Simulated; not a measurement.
## Mg2Ir (built on the sites of a database entry of Sr2Rh): heat capacity C_V against temperature, fitted and tested on a withheld row

System: Mg2Ir (built on the sites of a database entry of Sr2Rh), 2 Mg and 1 Ir in the cell, space group Fm-3m. Cell as run: a = 4.352, b = 4.352, c = 4.352 Å, angles 60.0, 60.0, 60.0°, 3 atoms. From the study “Lattice dynamics of Mg2Ir (built on the sites of a database entry of Sr2Rh)”.

Method: DFT PBEsol, scalar-relativistic, plane waves, PAW. Settings shared by all rows: cutoff 420 eV, 10×10×10 k-mesh, 2×2×2 q-mesh, Methfessel-Paxton occupations, smearing width 0.15 eV. The program's warnings: eigensolver not converged. The q mesh stands for a supercell only 8.7 Å across, so branches between the solved wavevectors are rough. The phonon runs are without spin polarisation, although the cell has an odd electron count. Spin-orbit coupling is left out, which can matter for the heavy elements here. A phonon run warned that its eigensolver left some bands unconverged in a pass. The starting cell was built on a prototype and not taken from a measurement, so the phase need not exist. These are harmonic frequencies at zero temperature: anharmonic shifts, linewidths and thermal expansion are left out.

Harmonic thermodynamic functions per atom, from the density of states. Interpolated from a 2×2×2 q mesh, rough between the solved points.

The table, with one value held back:

```tsv
temperature (K)	heat capacity C_V (J/mol-atom/K)
0	0.00
50	6.65
100	14.08
200	21.00
300	23.04
400	23.84
500	24.22
600	24.44
700	?
800	24.66
900	24.72
1000	24.76
```

Choose a law, fit it, and give the withheld heat capacity C_V (temperature = 700 K).

**Law.** At high temperature the harmonic heat capacity approaches 3R as C_V = 3R (1 − Θ²/20T² + b/T⁴), a parabola in 1/T², with Θ the second-moment Debye temperature. Only rows above 0.85 × 3R are used. In symbols, C_V = c0 + c1 w + c2 w², w = 10⁴/T², with heat capacity C_V in J/mol-atom/K.

**Fit.** Least squares on 7 rows gives c0 = 24.9448, c1 = -18.4995 and c2 = 12.2492.

```tsv
temperature (K)	w	computed	fit	computed − fit
300	0.11111	23.04	23.041	-0.001
400	0.0625	23.84	23.836	0.004
500	0.04	24.22	24.224	-0.004
600	0.027778	24.44	24.440	0.000
800	0.015625	24.66	24.659	0.001
900	0.012346	24.72	24.718	0.002
1000	0.01	24.76	24.761	-0.001
```

The intercept, 24.94, stands against 3R = 24.94 J/(mol K). From the linear term, Θ = √(−20 × 10⁴ c1 / c0) = 385 K.

**Prediction.** At temperature = 700 K, w = 0.020408, so the law predicts 24.572 J/mol-atom/K. The computed value is 24.57 J/mol-atom/K, within one unit of its last digit of the prediction. The row lies between fitted rows, so this is an interpolation. The miss is of the size of the rounding of the printed values.

Measured cost: 21 s on 8 threads of Arm Neoverse V2, shared host (DFPT phonons, PBEsol, Mg2Ir, 3 atoms, k-mesh 10×10×10, cutoff 420 eV, q-mesh 2×2×2).

[Logs are printed without paths, hosts, clocks, repeated set-up lines and the standing remarks that a program may print on its own settings, such as how far it seeks lower states.]

[Hosts, paths, dates, database ids (printed as entryN), source tags and the programs' standing remarks are cut or masked in the printed files.]
